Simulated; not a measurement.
## NbIn2 (built on the sites of a database entry of NbB2): heat capacity C_V against temperature, fitted and tested on a withheld row

System: NbIn2 (built on the sites of a database entry of NbB2), 1 Nb and 2 In in the cell, space group P6/mmm. Cell as run: a = 4.891, b = 4.891, c = 2.896 Å, angles 90.0, 90.0, 120.0°, 3 atoms. From the study “NbIn2 (built on the sites of a database entry of NbB2): phonons and vibrational spectra”.

Method: DFT PBEsol, scalar-relativistic, plane waves, PAW. Settings shared by all rows: cutoff 420 eV, 12×12×16 k-mesh, 3×3×4 q-mesh, Methfessel-Paxton occupations, smearing width 0.2 eV. The program's warnings: eigensolver not converged. The phonon runs are without spin polarisation, although the cell has an odd electron count. A phonon run warned that its eigensolver left some bands unconverged in a pass. The starting cell was built on a prototype and not taken from a measurement, so the phase need not exist. These are harmonic frequencies at zero temperature: anharmonic shifts, linewidths and thermal expansion are left out.

Harmonic thermodynamic functions per atom, from the density of states. Interpolated from a 3×3×4 q mesh.

The table, with one value held back:

| temperature (K) | heat capacity C_V (J/mol-atom/K) |
| --- | --- |
| 0 | 0.00 |
| 50 | 10.71 |
| 100 | 19.19 |
| 200 | 23.26 |
| 300 | 24.17 |
| 400 | 24.50 |
| 500 | 24.66 |
| 600 | 24.74 |
| 700 | 24.80 |
| 800 | 24.83 |
| 900 | 24.85 |
| 1000 | ? |

Fit the rows given and predict the heat capacity C_V at temperature = 1000 K.

**Law.** At high temperature the harmonic heat capacity approaches 3R as C_V = 3R (1 − Θ²/20T² + b/T⁴), a parabola in 1/T², with Θ the second-moment Debye temperature. Only rows above 0.85 × 3R are used. In symbols, C_V = c0 + c1 w + c2 w², w = 10⁴/T², with heat capacity C_V in J/mol-atom/K.

**Fit.** Least squares on 8 rows gives c0 = 24.9399, c1 = -7.1074 and c2 = 1.552.

| temperature (K) | w | computed | fit | computed − fit |
| --- | --- | --- | --- | --- |
| 200 | 0.25 | 23.26 | 23.260 | 0.000 |
| 300 | 0.11111 | 24.17 | 24.169 | 0.001 |
| 400 | 0.0625 | 24.50 | 24.502 | -0.002 |
| 500 | 0.04 | 24.66 | 24.658 | 0.002 |
| 600 | 0.027778 | 24.74 | 24.744 | -0.004 |
| 700 | 0.020408 | 24.80 | 24.795 | 0.005 |
| 800 | 0.015625 | 24.83 | 24.829 | 0.001 |
| 900 | 0.012346 | 24.85 | 24.852 | -0.002 |

The intercept, 24.94, stands against 3R = 24.94 J/(mol K). From the linear term, Θ = √(−20 × 10⁴ c1 / c0) = 239 K.

**Prediction.** At temperature = 1000 K, w = 0.01, so the law predicts 24.869 J/mol-atom/K. The computed value is 24.87 J/mol-atom/K, within one unit of its last digit of the prediction. The row lies beyond the fitted rows, so this is an extrapolation. The miss is of the size of the rounding of the printed values.

The run (DFPT phonons, PBEsol, NbIn2, 3 atoms, k-mesh 12×12×16, cutoff 420 eV, q-mesh 3×3×4) took 12 min on 8 threads of Arm Neoverse V2, shared host.

[Hosts, paths, dates, database ids (printed as entryN), source tags and the programs' standing remarks are cut or masked in the printed files.]
